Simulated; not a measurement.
# Linear and quadratic Stark coefficients of the gap in a hypothetical 1T-PbBrI monolayer

## Problem

A hypothetical 1T-PbBrI monolayer has a plane of lead between one of bromine and one of iodine. Its two faces differ, so a field along the normal can change the gap in first order. Anyone who wishes to tune such a sheet with a gate needs to know by how much.

| quantity | symbol | value | unit | origin |
| --- | --- | --- | --- | --- |
| gap without field | $E_0$ | 2.7596 | eV | computed [1] |
| withheld field, as in the vacuum outside | $F^*$ | 0.35 | V/Å | setting of the series |
| distance between the outermost atomic planes | $t$ | 3.602 | Å | computed [1] |

[1] Computed: unnamed code, plane-wave DFT, PBE-D3(BJ), built-in PAW.

Further runs at the same level give gaps of 2.7498, 2.7551, 2.7634 and 2.7665 eV at fields of −0.20, −0.10, 0.10 and 0.20 V/Å. All fields are those in the vacuum outside the layer, and the atoms stay at their zero-field places.

1. Derive the gap as a function of field to second order, and find both coefficients from the four gaps.
2. Predict the gap at the withheld field, with and without the quadratic term, and estimate the error of the extrapolation.
3. What do the coefficients say of the band-edge states, and how strongly could a gate tune the gap?

## Solution

### How the field moves the band edges

A field $F$ along $z$ adds $eFz$ to the energy of an electron. The induced charge weakens this inside the layer, so that to first order in $F$ the added potential energy is $eF\zeta(\mathbf r)$, where $\zeta$ varies more slowly than $z$ across the layer. First-order perturbation theory gives the shift of the gap as

$$
\Delta E_g^{(1)}=eF\left(\langle\zeta\rangle_c-\langle\zeta\rangle_v\right)\equiv aF,\qquad |a|=\frac{e\,d}{\varepsilon_{\rm eff}} .
$$

Here $c$ and $v$ are the conduction and valence edge states and $d$ is the distance between their centres. The second relation defines $\varepsilon_{\rm eff}$; it replaces the uneven screening inside the layer by a single divisor.

In second order each edge is repelled by the states $m$ of the same in-plane wave vector:

$$
b=e^2\left[\sum_{m\ne c}\frac{|\zeta_{mc}|^2}{E_c-E_m}-\sum_{m\ne v}\frac{|\zeta_{mv}|^2}{E_v-E_m}\right].
$$

This leaves out the part of the screening that is itself quadratic in the field; a fitted $b$ includes it. With terms beyond $F^2$ dropped,

$$
E_g=E_0+aF+bF^2,\qquad Y\equiv\frac{E_g-E_0}{F}=a+bF .
$$

### The straight line through four fields

The first row, for example, is $Y=(2.7498-2.7596)/(-0.20)=0.049$ e Å.

Fitted rows; u = F less its mean, w = Y less its mean; the sums of the last two columns are S_xx and S_xy (computed: unnamed code, plane-wave DFT, PBE-D3(BJ), built-in PAW):

| E_g (eV) | F (V/Å) | Y (e Å) | u | w | u² | u·w |
| --- | --- | --- | --- | --- | --- | --- |
| 2.7498 | −0.20 | 0.049 | −0.200 | 0.0072 | 0.04000 | −0.0014400 |
| 2.7551 | −0.10 | 0.045 | −0.100 | 0.0032 | 0.01000 | −0.0003200 |
| 2.7634 | 0.10 | 0.038 | 0.100 | −0.0038 | 0.01000 | −0.0003800 |
| 2.7665 | 0.20 | 0.035 | 0.200 | −0.0068 | 0.04000 | −0.0013600 |
| sum | 0.00 | 0.167 |  |  | 0.10000 | −0.0035000 |
| mean | 0.000 | 0.0418 |  |  |  |  |

The slope is the quadratic coefficient:

$$
b=\frac{S_{xy}}{S_{xx}}=\frac{-0.0035000}{0.10000}=-0.0350\ \text{e Å}^2/\text{V}.
$$

The mean field is zero, so the intercept is the mean of $Y$:

$$
a=\bar Y-b\bar X=0.0418-(-0.0350)\times0=0.0418\ \text{e Å}.
$$

Residuals of the line, Y less (intercept + slope × F) (arithmetic):

| F | Y | line | residual |
| --- | --- | --- | --- |
| −0.20 | 0.049 | 0.0488 | 0.0002 |
| −0.10 | 0.045 | 0.0453 | −0.0003 |
| 0.10 | 0.038 | 0.0383 | −0.0003 |
| 0.20 | 0.035 | 0.0348 | 0.0002 |

The scatter is the root of the summed squared residuals over $n-2=2$:

$$
s=\sqrt{\frac{0.0002^2+0.0003^2+0.0003^2+0.0002^2}{2}}=3.6\times10^{-4}\ \text{e Å}.
$$

The residuals are smaller than the last printed digit of $Y$, so their pattern carries no physics. Rounding of $E_0$ is a separate matter, since it enters every row: an error $\delta$ in $E_0$ changes $b$ by $-4\delta/S_{xx}$. Half a unit in the last digit of $E_0$ thus moves $b$ by about 0.002 e Å²/V.

### Extrapolation to the withheld field

With both terms,

$$
E^*=2.7596+0.3500\,[\,0.0418+(-0.0350)\times0.3500\,]=2.770\ \text{eV}.
$$

With the linear term alone,

$$
E^*_{\rm lin}=2.7596+0.0418\times0.3500=2.774\ \text{eV}.
$$

The withheld field lies well outside the fitted range, which magnifies the error of the slope:

$$
\sigma_{\rm pred}=3.6\times10^{-4}\sqrt{1+\frac14+\frac{0.3500^2}{0.10000}}=5.7\times10^{-4}\ \text{e Å}.
$$

This is the error of $Y$. Multiplied by the field, it is about 0.2 meV in the gap. It does not cover terms missing from the law.

### Effective separation and tuning

As a share of the distance between the outer atomic planes, the effective separation is

$$
\frac{|a|}{e\,t}=\frac{0.0418}{3.602}=0.012 .
$$

Since 1 V/nm is 0.1 V/Å, the tuning at small field is

$$
\frac{dE_g}{dF}=0.0418\times0.1\times10^3=4.18\ \text{meV per V/nm}.
$$

| step | symbol | value | unit |
| --- | --- | --- | --- |
| slope, the quadratic coefficient | $b$ | −0.0350 | e Å²/V |
| intercept, the linear coefficient | $a$ | 0.0418 | e Å |
| scatter about the line | $s$ | 3.6×10⁻⁴ | e Å |
| predicted gap, linear and quadratic terms | $E^*$ | 2.770 | eV |
| predicted gap, linear term alone | $E^*_{\rm lin}$ | 2.774 | eV |
| standard error of Y at the withheld field | $\sigma_{\rm pred}$ | 5.7×10⁻⁴ | e Å |
| effective separation as a share of the thickness | $∣a∣/t$ | 0.012 | – |
| tuning of the gap per V/nm at small field | $dE_g/dF$ | 4.18 | meV per V/nm |

| quantity | by hand | reference | unit | hand value less reference |
| --- | --- | --- | --- | --- |
| gap at 0.35 V/Å, two terms | 2.770 | 2.770 (a) | eV | 0 |
| the same, linear term alone | 2.774 | 2.770 (a) | eV | +0.0040 |

(a) Full calculation of the withheld field, by the program, plane-wave DFT, PBE-D3(BJ), built-in PAW.

### What the withheld field tests

The two-term law agrees with the full calculation to the printed millielectronvolt. The linear term alone lies 4 meV too high, so the curvature is needed. Because the quadratic term is itself only about 4 meV here, rounding limits this check of $b$ to roughly a quarter of its value.

Both sides of the comparison use the same functional, so it tests the expansion in $F$ and not the gap itself. PBE understates gaps, commonly by an electronvolt or more in a thin insulating sheet, while the neglected spin-orbit coupling would lower a conduction edge built from lead p states. The predicted 2.770 eV is therefore a gap at this level of theory, not a forecast of a measured one. The shift is sounder, although spin-orbit coupling also remixes the lead orbitals and could change so small an $a$.

### What the coefficients say of the edge states

The positive $a$ places the conduction state, as weighted by the screened potential, slightly further along $+z$ than the valence state. Turning the layer over reverses this sign and leaves $b$ unchanged.

The small size of $a$ could come from close centres or from strong screening. If the valence state sat wholly on one halogen plane and the conduction state on lead, $d$ would be roughly 2 Å, and $\varepsilon_{\rm eff}$ would have to be close to 50. The full calculation points to weaker screening: at the zone centre, two pairs of valence states shift against each other by about 0.36 eV per V/Å. Even if these pairs sat wholly on the two outer planes, the divisor would be only about 10. This argues for edge states whose centres nearly coincide, perhaps a few tenths of an ångström apart, and against an electron and hole held on separate planes.

In the second-order sum, a negative $b$ arises when repulsion from higher conduction states and deeper valence states outweighs mixing across the gap, which would widen it. The fit gives only the net effect, quadratic screening included, and not the movement of each edge. A band extremum that shifts in wave vector with the field would also narrow the gap in second order. The full calculation does find an indirect gap, but gaps read on a fixed, coarse mesh of wave vectors show nearly the same curvature, so such a shift adds little.

For a gate the effect is weak: a field of 1 V/nm moves the gap by much less than the thermal energy at room temperature.

### Where the two-term law holds

- **Field:** The law is supported from −0.20 to 0.35 V/Å. Its slope $a+2bF$ would vanish near 0.6 V/Å, where higher terms may matter. At still larger fields, states in the vacuum can fall below the conduction edge, and field emission takes over.
- **Temperature and frequency:** The coefficients belong to a cold lattice with fixed ions. They suit fields too fast for the ions to follow but slow for the electrons. Under a static gate the ions move and add their own contribution, which may be considerable in a soft lead halide.
- **Thickness:** The values are for one layer. In a thicker stack the edge states can separate onto opposite faces, and the linear term then grows with thickness.
- **Doping:** The layer must be neutral. Free carriers screen the field and fill the band edges.
- **Electron–hole coupling:** The law describes the band gap. An optical line also contains the exciton binding energy, which has its own dependence on field.

Wall times in the study that this comes from, which may hold more runs than are used here (PBE-D3(BJ), PbIBr, 3 atoms, k-mesh 12×12×1, cutoff 420 eV), all on 4 threads of AMD EPYC 7R43 (Zen 3), shared host:

| run | runs | wall time |
| --- | --- | --- |
| SCF, bands and DOS | 2 | 11 s each |
| SCF and bands | 4 | 7.3 to 8 s each |
